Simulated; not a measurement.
# Simulated STM of Ir(110)-(2x1)-F, top site

Aim: Tersoff-Hamann images and vacuum spectra of Ir(110)-(2x1)-F, top site.

Main program and level: unnamed code; plane-wave DFT, PBE-D3(BJ), built-in PAW, in the first sound run; inputs show where later runs differ.

### 1. The structure

The cell holds 11 atoms: 10 Ir and 1 F. Cell: a = 3.840 Å, b = 5.431 Å, c = 24.450 Å, α = 90.0°, β = 90.0°, γ = 90.0°. Vacuum lies along c.

### 2. Relaxing the slab

The structure is relaxed first, because levels and dipoles at a surface follow the positions of the outer atoms.

Contents of input.yaml:

```yaml
crystal:
  lattice:
    - [3.84, 0.0, 0.0]
    - [0.0, 5.4305800795, 0.0]
    - [0.0, 0.0, 24.4497918069]
  atoms:
    - { symbol: Ir, position: [0.0, 0.0, 0.347651222] }
    - { symbol: Ir, position: [0.0, 0.5, 0.347651222] }
    - { symbol: Ir, position: [0.5, 0.25, 0.4031790985] }
    - { symbol: Ir, position: [0.5, 0.75, 0.4031790985] }
    - { symbol: Ir, position: [0.0, 0.0, 0.458706975] }
    - { symbol: Ir, position: [0.0, 0.5, 0.458706975] }
    - { symbol: Ir, position: [0.5, 0.25, 0.5142348515] }
    - { symbol: Ir, position: [0.5, 0.75, 0.5142348515] }
    - { symbol: Ir, position: [0.0, 0.0, 0.569762728] }
    - { symbol: Ir, position: [0.0, 0.5, 0.569762728] }
    - { symbol: F, position: [0.0, 0.0, 0.652348778] }
kpoints:
  mp_grid: { grid: [7, 5, 1] }
hamiltonian:
  xc: pbe
  dispersion: d3bj
scf:
  occupations: { method: fermi_dirac, width: 0.1 }
  convergence: { dr2_threshold: 1.0e-08 }
efield:
  axis: 3
  dipole_correction: true
  ramp_position: 0.97
  ramp_width: 0.06
relax:
  f_tol: 0.015
  max_steps: 90
  constraints: [{ sites: [0, 1, 2, 3] }]
output:
  write_potential: true
  write_density: true
  volumetric_format: npy
```

Command:

```
$ dft run input.yaml --threads 4 --pin off --max-ram 6144MiB --backend cpu --events-out ev --progress --plain --runs-dir out
```

Numbers of over 12 decimals in the logs are rounded to 6 here.

What it wrote:

```text
Engine: dft, x86_64-unknown-linux-gnu
Pseudopotentials: kind: paw
Pseudopotential: Ir, paw, valence charge 17, recommended cutoff 420 eV (normal), Ir.paw
Pseudopotential: F, paw, valence charge 7, recommended cutoff 420 eV (normal), F.paw
Functional definition: PBE
  parameter kappa = 0.804
  parameter beta = 0.066725
  exchange = pbe_x(kappa = kappa, mu = beta*pi^2/3)
  correlation = pbe_c(beta = beta)
Crystal: 11 atoms, lattice volume = 509.862 Å³
Basis set: ecut = 420 eV, 9963 PW (Γ), exchange–correlation on 54×80×360 points (8 copies of the dense FFT grid, shifted against one another)
Bands: 107, of which v1, the nominal top of the filled ones, is band 89 counted from 1 (88 counted from 0)
Symmetry: 4 space group operations
Space group: Pmm2 (ITA 25), of the structure as read, at distance tolerance 8.0e-5 Å
k-points: 12 of 35
Non-local potential: Ir, projectors of the file, l = 0: 3, l = 1: 2, l = 2: 2, l = 3: 1
Non-local potential: F, projectors of the file, l = 0: 2, l = 1: 2, l = 2: 1
PAW form: soft (Blöchl's): semilocal exchange-correlation on the pseudo side does not see the compensation charge
PAW one-centre angular grid: Ir, 590 points (default); XC on 64 Gauss nodes
PAW one-centre angular grid: F, 110 points (default); XC on 64 Gauss nodes
Initial density: superposition of atomic densities (neutral atoms: chi_scale 0, normalization atom), corrected by the library's trained network
Initial wavefunctions: pseudopotential atomic-orbital guess
Functional: x = pbe(κ = 0.804, μ = 0.219515), c = pbe(β = 0.066725)
SCF iter   1: F=—  HF=-120158.662898 eV  |F-HF|=—  |Δ(HF+E_count)|=         —  Δρ=8.40e-3  dr2=3.01e0  ethr=1.77e-3  p=-0.259 e·Å  D=-9.18e-2 V/Å  ΔV_dip=2.24 eV  dr2_dipole=1.05e0  V_vac-E_F(+/−)=7.03/4.79 eV  ⟨swp⟩=8.3  Hψ=5855  notcnv=0  defer=14
efield: sawtooth ramp at fractional position 0.9700 (set: `efield.ramp_position`, or a place that a band, a saddle search or an elastic batch's reference lends), width 0.0600; the density the first Hamiltonian is built on has a dipole p = -0.259 e·Å; the dipole correction subtracts the counter field D = -9.18e-2 V/Å, which shifts the + side's vacuum level by +2.24 eV against the − side's; the planar-averaged density in the ramp window peaks in size at 1.2e-5 e/Å³
preconditioner: auto → LDOS  [metal: Δε(μ)=0.013 eV  Ē_g=6.336 eV  σ=0.100 eV  W_gap=0.03  n_scr=108 (ndim 8)  ℏωp=16.2 eV  f_vac=0.627  D(μ)=15.52/eV (n_scr^D=116)  β→1.0]
SCF iter   2: F=—  HF=-120158.623241 eV  |F-HF|=—  |Δ(HF+E_count)|=   3.97e-2  Δρ=3.55e-3  dr2=5.19e-2  ethr=1.70e-3  p=-0.235 e·Å  D=-8.34e-2 V/Å  ΔV_dip=2.04 eV  dr2_dipole=1.08e-3  V_vac-E_F(+/−)=7.13/5.09 eV  ⟨swp⟩=2.3  Hψ=1552  notcnv=0  defer=22
SCF iter   3: F=—  HF=-120158.617236 eV  |F-HF|=—  |Δ(HF+E_count)|=   6.01e-3  Δρ=1.71e-3  dr2=2.37e-2  ethr=2.93e-5  p=-0.240 e·Å  D=-8.51e-2 V/Å  ΔV_dip=2.08 eV  dr2_dipole=1.49e-3  V_vac-E_F(+/−)=7.15/5.07 eV  ⟨swp⟩=3.1  Hψ=2659  notcnv=0  defer=22
SCF iter   4: F=—  HF=-120158.612601 eV  |F-HF|=—  |Δ(HF+E_count)|=   4.63e-3  Δρ=4.75e-4  dr2=2.53e-3  ethr=1.34e-5  p=-0.235 e·Å  D=-8.33e-2 V/Å  ΔV_dip=2.04 eV  dr2_dipole=5.09e-4  V_vac-E_F(+/−)=7.14/5.10 eV  ⟨swp⟩=2.0  Hψ=1916  notcnv=0  defer=22
SCF iter   5: F=—  HF=-120158.612426 eV  |F-HF|=—  |Δ(HF+E_count)|=   1.75e-4  Δρ=1.42e-4  dr2=3.24e-4  ethr=1.43e-6  p=-0.233 e·Å  D=-8.27e-2 V/Å  ΔV_dip=2.02 eV  dr2_dipole=8.09e-6  V_vac-E_F(+/−)=7.13/5.11 eV  ⟨swp⟩=2.0  Hψ=1870  notcnv=0  defer=22
SCF iter   6: F=—  HF=-120158.612434 eV  |F-HF|=—  |Δ(HF+E_count)|=   7.95e-6  Δρ=5.10e-5  dr2=5.42e-5  ethr=1.83e-7  p=-0.232 e·Å  D=-8.24e-2 V/Å  ΔV_dip=2.01 eV  dr2_dipole=1.43e-6  V_vac-E_F(+/−)=7.13/5.12 eV  ⟨swp⟩=2.6  Hψ=1826  notcnv=0  defer=22
SCF iter   7: F=—  HF=-120158.612514 eV  |F-HF|=—  |Δ(HF+E_count)|=   8.04e-5  Δρ=1.65e-5  dr2=5.09e-6  ethr=3.06e-8  p=-0.232 e·Å  D=-8.22e-2 V/Å  ΔV_dip=2.01 eV  dr2_dipole=6.75e-7  V_vac-E_F(+/−)=7.13/5.12 eV  ⟨swp⟩=2.4  Hψ=1859  notcnv=0  defer=22
SCF iter   8: F=—  HF=-120158.612270 eV  |F-HF|=—  |Δ(HF+E_count)|=   2.45e-4  Δρ=5.66e-6  dr2=3.26e-7  ethr=2.88e-9  p=-0.232 e·Å  D=-8.22e-2 V/Å  ΔV_dip=2.01 eV  dr2_dipole=2.47e-9  V_vac-E_F(+/−)=7.13/5.12 eV  ⟨swp⟩=2.2  Hψ=1890  notcnv=0  defer=22
SCF iter   9: F=—  HF=-120158.612270 eV  |F-HF|=—  |Δ(HF+E_count)|=   2.44e-7  Δρ=2.07e-6  dr2=3.22e-8  ethr=1.84e-10  p=-0.232 e·Å  D=-8.22e-2 V/Å  ΔV_dip=2.01 eV  dr2_dipole=7.13e-11  V_vac-E_F(+/−)=7.13/5.12 eV  ⟨swp⟩=2.7  Hψ=2262  notcnv=0  defer=22
SCF iter  10: F=-120158.612270 eV  HF=-120158.612270 eV  |F-HF|=2.63e-8  |Δ(HF+E_count)|=   8.94e-8  Δρ=8.90e-7  dr2=9.61e-9  ethr=5.65e-12  p=-0.232 e·Å  D=-8.22e-2 V/Å  ΔV_dip=2.01 eV  dr2_dipole=1.58e-11  V_vac-E_F(+/−)=7.13/5.12 eV  ⟨swp⟩=10.4  Hψ=9269  notcnv=0
SCF 1 converged in 10 iterations: F = -120158.612270 eV  dr2 = 9.61e-9
  greatest PAW one-centre occupation: 1.000 electrons in one spin orbital (limit 2), on the Ir atom at site 4 (counted from 0), in its partial waves of l = 0
relax step   1: F+E_penalty+E_count = -120158.61227006 eV  Δ(F+E_penalty+E_count) = +0.000e0 eV  max|allowed force component| = 1.984e0 eV/Å  Δτ_max = 0.0000 Å  (10 SCF iters, accepted)
Initial density: handed on by an earlier stage of this run
Initial wavefunctions: those handed on with the density
iter 1 solved again at ethr=2.02e-3 eV; its pass at ethr=3.10e-3 eV (dr2=3.58e0 eV) is discarded
SCF iter   1: F=—  HF=-120158.973767 eV  |F-HF|=—  |Δ(HF+E_count)|=         —  Δρ=1.33e-2  dr2=3.22e0  ethr=2.02e-3  p=-0.232 e·Å  D=-8.22e-2 V/Å  ΔV_dip=2.01 eV  dr2_dipole=7.94e-1  V_vac-E_F(+/−)=7.09/5.08 eV  ⟨swp⟩=1.4  Hψ=4408  notcnv=0  defer=21
efield: sawtooth ramp at fractional position 0.9700 (set: `efield.ramp_position`, or a place that a band, a saddle search or an elastic batch's reference lends), width 0.0600; the density the first Hamiltonian is built on has a dipole p = -0.232 e·Å; the dipole correction subtracts the counter field D = -8.22e-2 V/Å, which shifts the + side's vacuum level by +2.01 eV against the − side's; the planar-averaged density in the ramp window peaks in size at 2.6e-6 e/Å³
preconditioner: auto → LDOS  [metal: Δε(μ)=0.025 eV  Ē_g=6.516 eV  σ=0.100 eV  W_gap=0.06  n_scr=108 (ndim 8)  ℏωp=16.2 eV  f_vac=0.633  D(μ)=15.51/eV (n_scr^D=116)  β→1.0]
SCF iter   2: F=—  HF=-120158.887473 eV  |F-HF|=—  |Δ(HF+E_count)|=   8.63e-2  Δρ=5.01e-3  dr2=1.25e-1  ethr=1.82e-3  p=-0.184 e·Å  D=-6.52e-2 V/Å  ΔV_dip=1.59 eV  dr2_dipole=3.68e-3  V_vac-E_F(+/−)=6.72/5.13 eV  ⟨swp⟩=2.3  Hψ=1901  notcnv=0  defer=21
[...]
SCF iter   9: F=-120158.944453 eV  HF=-120158.944453 eV  |F-HF|=8.49e-8  |Δ(HF+E_count)|=   1.89e-7  Δρ=9.59e-7  dr2=8.01e-9  ethr=5.65e-12  p=-0.192 e·Å  D=-6.82e-2 V/Å  ΔV_dip=1.67 eV  dr2_dipole=2.37e-10  V_vac-E_F(+/−)=6.74/5.07 eV  ⟨swp⟩=9.2  Hψ=10209  notcnv=0
SCF 3 converged in 9 iterations: F = -120158.944453 eV  dr2 = 8.01e-9
  greatest PAW one-centre occupation: 1.000 electrons in one spin orbital (limit 2), on the Ir atom at site 8 (counted from 0), in its partial waves of l = 0
relax step   3: F+E_penalty+E_count = -120158.94445339 eV  Δ(F+E_penalty+E_count) = -8.598e-2 eV  max|allowed force component| = 3.833e-1 eV/Å  Δτ_max = 0.0597 Å  (9 SCF iters, accepted)
[...]
relax step   4: F+E_penalty+E_count = -120158.94864475 eV  Δ(F+E_penalty+E_count) = -4.191e-3 eV  max|allowed force component| = 2.024e-1 eV/Å  Δτ_max = 0.0270 Å  (10 SCF iters, accepted)
[...]
relax step   5: F+E_penalty+E_count = -120158.95214912 eV  Δ(F+E_penalty+E_count) = -3.504e-3 eV  max|allowed force component| = 3.055e-2 eV/Å  Δτ_max = 0.0134 Å  (9 SCF iters, accepted)
SCF iter   1: F=—  HF=-120158.952387 eV  |F-HF|=—  |Δ(HF+E_count)|=         —  Δρ=1.71e-4  dr2=6.11e-5  ethr=4.15e-7  p=-0.196 e·Å  D=-6.95e-2 V/Å  ΔV_dip=1.70 eV  dr2_dipole=1.76e-7  V_vac-E_F(+/−)=6.74/5.04 eV  ⟨swp⟩=3.0  Hψ=2291  notcnv=0  defer=25
efield: sawtooth ramp at fractional position 0.9700 (set: `efield.ramp_position`, or a place that a band, a saddle search or an elastic batch's reference lends), width 0.0600; the density the first Hamiltonian is built on has a dipole p = -0.196 e·Å; the dipole correction subtracts the counter field D = -6.95e-2 V/Å, which shifts the + side's vacuum level by +1.70 eV against the − side's; the planar-averaged density in the ramp window peaks in size at 2.8e-6 e/Å³
preconditioner: auto → LDOS  [metal: Δε(μ)=0.013 eV  Ē_g=6.519 eV  σ=0.100 eV  W_gap=0.03  n_scr=108 (ndim 8)  ℏωp=16.2 eV  f_vac=0.632  D(μ)=15.64/eV (n_scr^D=116)  β→1.0]
SCF iter   2: F=—  HF=-120158.952454 eV  |F-HF|=—  |Δ(HF+E_count)|=   6.61e-5  Δρ=5.38e-5  dr2=2.64e-5  ethr=3.45e-8  p=-0.196 e·Å  D=-6.95e-2 V/Å  ΔV_dip=1.70 eV  dr2_dipole=2.54e-6  V_vac-E_F(+/−)=6.74/5.04 eV  ⟨swp⟩=3.2  Hψ=2726  notcnv=0  defer=25
SCF iter   3: F=—  HF=-120158.952452 eV  |F-HF|=—  |Δ(HF+E_count)|=   1.97e-6  Δρ=2.46e-5  dr2=5.72e-6  ethr=1.49e-8  p=-0.196 e·Å  D=-6.95e-2 V/Å  ΔV_dip=1.70 eV  dr2_dipole=9.38e-8  V_vac-E_F(+/−)=6.74/5.04 eV  ⟨swp⟩=2.1  Hψ=1864  notcnv=0  defer=25
SCF iter   4: F=—  HF=-120158.952220 eV  |F-HF|=—  |Δ(HF+E_count)|=   2.31e-4  Δρ=1.25e-5  dr2=1.58e-6  ethr=3.23e-9  p=-0.196 e·Å  D=-6.96e-2 V/Å  ΔV_dip=1.70 eV  dr2_dipole=2.16e-8  V_vac-E_F(+/−)=6.74/5.04 eV  ⟨swp⟩=3.1  Hψ=2382  notcnv=0  defer=25
SCF iter   5: F=—  HF=-120158.952221 eV  |F-HF|=—  |Δ(HF+E_count)|=   1.06e-6  Δρ=6.53e-6  dr2=3.43e-7  ethr=8.92e-10  p=-0.196 e·Å  D=-6.96e-2 V/Å  ΔV_dip=1.70 eV  dr2_dipole=1.34e-9  V_vac-E_F(+/−)=6.74/5.04 eV  ⟨swp⟩=2.4  Hψ=1721  notcnv=0  defer=25
SCF iter   6: F=—  HF=-120158.952222 eV  |F-HF|=—  |Δ(HF+E_count)|=   9.50e-7  Δρ=2.53e-6  dr2=4.45e-8  ethr=1.94e-10  p=-0.196 e·Å  D=-6.96e-2 V/Å  ΔV_dip=1.70 eV  dr2_dipole=1.69e-10  V_vac-E_F(+/−)=6.74/5.04 eV  ⟨swp⟩=2.2  Hψ=1814  notcnv=0  defer=25
SCF iter   7: F=-120158.952223 eV  HF=-120158.952223 eV  |F-HF|=7.30e-8  |Δ(HF+E_count)|=   3.49e-7  Δρ=8.04e-7  dr2=5.26e-9  ethr=5.65e-12  p=-0.196 e·Å  D=-6.96e-2 V/Å  ΔV_dip=1.70 eV  dr2_dipole=3.69e-10  V_vac-E_F(+/−)=6.74/5.04 eV  ⟨swp⟩=8.9  Hψ=9707  notcnv=0
SCF 6 converged in 7 iterations: F = -120158.952223 eV  dr2 = 5.26e-9
relax step   6: F+E_penalty+E_count = -120158.95222276 eV  Δ(F+E_penalty+E_count) = -7.364e-5 eV  max|allowed force component| = 6.886e-3 eV/Å  Δτ_max = 0.0022 Å  (7 SCF iters, accepted)
NSCF: frozen V_eff on 12 k-points
the band table was solved once a step of the walk had ended and its energy, with any forces and stress, was formed, with the checks that follow a solve (6919 applications of the Hamiltonian). They found nothing against the state; the energy, forces and stress were not computed again (output.eigenvalues in the input reference)
WARN: The output density's exchange-correlation potential varies sharply where the density is thin. Do not read a vacuum level from v_tot or v_xc, or from such a field of the output density. On a cell that repeats whose density bears no net charge and no dipole along the vacuum's axis use v_es (v_loc + v_h of the components); under efield.dipole_correction with no amplitude use v_es + v_field, which holds any externa [...]
SCF converged after 7 iterations
Free energy (F): -120158.952223 eV
Harris-Foulkes:  -120158.952223 eV  (|F-HF|=7.30e-8)
Internal energy: -120158.455092 eV  (E = F + TS)
E sigma→0 (E₀):  -120158.703657 eV
Entropy (-TS):   -0.497131 eV (-45.194 meV/atom)
Fermi energy:    3.041291 eV
Dipole field:    D = -0.069595 V/Å  (p = -0.196097 e·Å, saw-weighted, corrected)
Work function:   Φ+ = 6.7438 eV   Φ− = 5.0422 eV
Levels:          The Fermi level and band energies are counted from a zero that moves with the ramp; work functions are not
--- Per-component energies (eV) ---
  E_band       = -4666.256301
  E_kinetic    = 6418.500197
  E_local      = -287494.730541  (includes V_loc(G=0)·N_el)
  E_nonlocal   = 805.557642
  E_hartree    = 140543.111606
  E_xc         = -2747.104819
  E_vxc        = -3086.109181  (∫ρ·V_xc dr)
  E_paw        = -92434.776344  (= ΣΔE_a)
  E_vpaw       = -2385.367778  (= ΣTr[D̂ρ^β])
  E_aug_tail   = 0.002600  (compensation charges beyond the density's cutoff)
  E_efield     = 0.006824  (sawtooth field / dipole correction)
  E_vefield    = -10.348615  (∫n·V_field dr)
  E_ewald      = 114755.869480
  E_disp       = -4.891739  (pairwise vdW)
  E_smearing   = -0.497131  (= −TS)
  E_closure    = -0.000000  (closes the sum)
  Σ components = -120158.952223   (vs F -120158.952223, Δ=0.00e0)
--- Forces (eV/Å), atoms counted from 1 ---
  atom   1  Ir     0.00000000     0.00000000     0.95437721
  atom   2  Ir     0.00000000     0.00000000     1.48582597
  atom   3  Ir     0.00000000    -0.18112027    -1.22003616
  atom   4  Ir     0.00000000     0.18112027    -1.22003616
  atom   5  Ir     0.00000000     0.00000000     0.00197584
  atom   6  Ir     0.00000000     0.00000000    -0.00688616
  atom   7  Ir     0.00000000     0.00299426     0.00298497
  atom   8  Ir     0.00000000    -0.00299426     0.00298497
  atom   9  Ir     0.00000000     0.00000000    -0.00165998
  atom  10  Ir     0.00000000     0.00000000     0.00037370
  atom  11  F      0.00000000     0.00000000     0.00006075
  max |Σ_I F_I| component: 3.51e-5 eV/Å
--- Band table (eV; the first three rows and the last of 12) ---
  k-point 0: bands = [... 85 lower, 3.0968, 3.1198, 3.2425, 3.2432, 3.5725, 3.6603, 3.8133, 3.9965, ... 14 higher]
  k-point 1: bands = [... 85 lower, 2.8715, 2.9930, 3.0818, 3.2104, 3.2799, 3.4132, 3.6586, 3.8189, ... 14 higher]
  k-point 2: bands = [... 85 lower, 2.5228, 2.6733, 2.7027, 2.8432, 3.0361, 3.0743, 3.2603, 3.2952, ... 14 higher]
  k-point 11: bands = [... 85 lower, 2.0563, 2.1985, 2.4729, 2.7793, 2.9228, 2.9853, 3.0316, 3.2545, ... 14 higher]
--- Relaxed structure (6 steps of the walk, 6 accepted, 0 SCFs on fresh bases) ---
  F+E_penalty+E_count = -120158.95222276 eV   max|allowed force component| = 6.886e-3 eV/Å
  atoms:
    - { symbol: Ir, position: [0.0, 0.0, 0.347651] }
    - { symbol: Ir, position: [0.0, 0.5, 0.347651] }
    - { symbol: Ir, position: [0.5, 0.25, 0.403179] }
    - { symbol: Ir, position: [0.5, 0.75, 0.403179] }
    - { symbol: Ir, position: [0.0, 0.0, 0.458023] }
    - { symbol: Ir, position: [0.0, 0.5, 0.457173] }
    - { symbol: Ir, position: [0.5, 0.247352, 0.517107] }
    - { symbol: Ir, position: [0.5, 0.752648, 0.517107] }
    - { symbol: Ir, position: [0.0, 0.0, 0.567021] }
    - { symbol: Ir, position: [0.0, 0.5, 0.563627] }
    - { symbol: F, position: [0.0, 0.0, 0.645861] }
```

Wall time 74 s (4 threads of Intel Xeon Platinum 8488C (Sapphire Rapids), shared host); peak memory 1.6 GiB.

This run has no spin polarisation although its electron count is odd.

The steps of the relaxation:

```csv
step,energy less that of the first step (eV),largest force component (eV/Å)
1,0.0000,1.9841
2,-0.2462,1.5214
3,-0.3322,0.3833
4,-0.3364,0.2024
5,-0.3399,0.0306
6,-0.3400,0.0069
```

Forces are held to the 4 operations that the run works with; a distortion that breaks them can't arise in this run.

The atoms that moved most (Å):

```csv
atom,dx,dy,dz,length
F11,0.000,0.000,-0.159,0.159
Ir10,0.000,0.000,-0.150,0.150
Ir7,0.000,-0.014,0.070,0.072
Ir8,0.000,0.014,0.070,0.072
Ir9,0.000,0.000,-0.067,0.067
Ir6,0.000,0.000,-0.038,0.038
Ir5,0.000,0.000,-0.017,0.017
```

This step gave:

- energy at zero smearing: -120158.7037 eV
- work function, upper face: 6.744 eV
- work function, lower face: 5.042 eV
- dipole along the normal: -0.1961 e·Å
- step between the vacuum levels: 1.702 eV

The relaxation took 6 steps and lowered the energy by 0.34 eV; the largest force on the free atoms ends at 0.0069 eV/Å.

The work function of the upper face is 6.74 eV.

[end of part 1 of 3]

[Logs are printed without paths, hosts, clocks, repeated set-up lines and the standing remarks that a program may print on its own settings, such as how far it seeks lower states.]

[Hosts, paths, dates, database ids (printed as entryN), source tags and the programs' standing remarks are cut or masked in the printed files.]
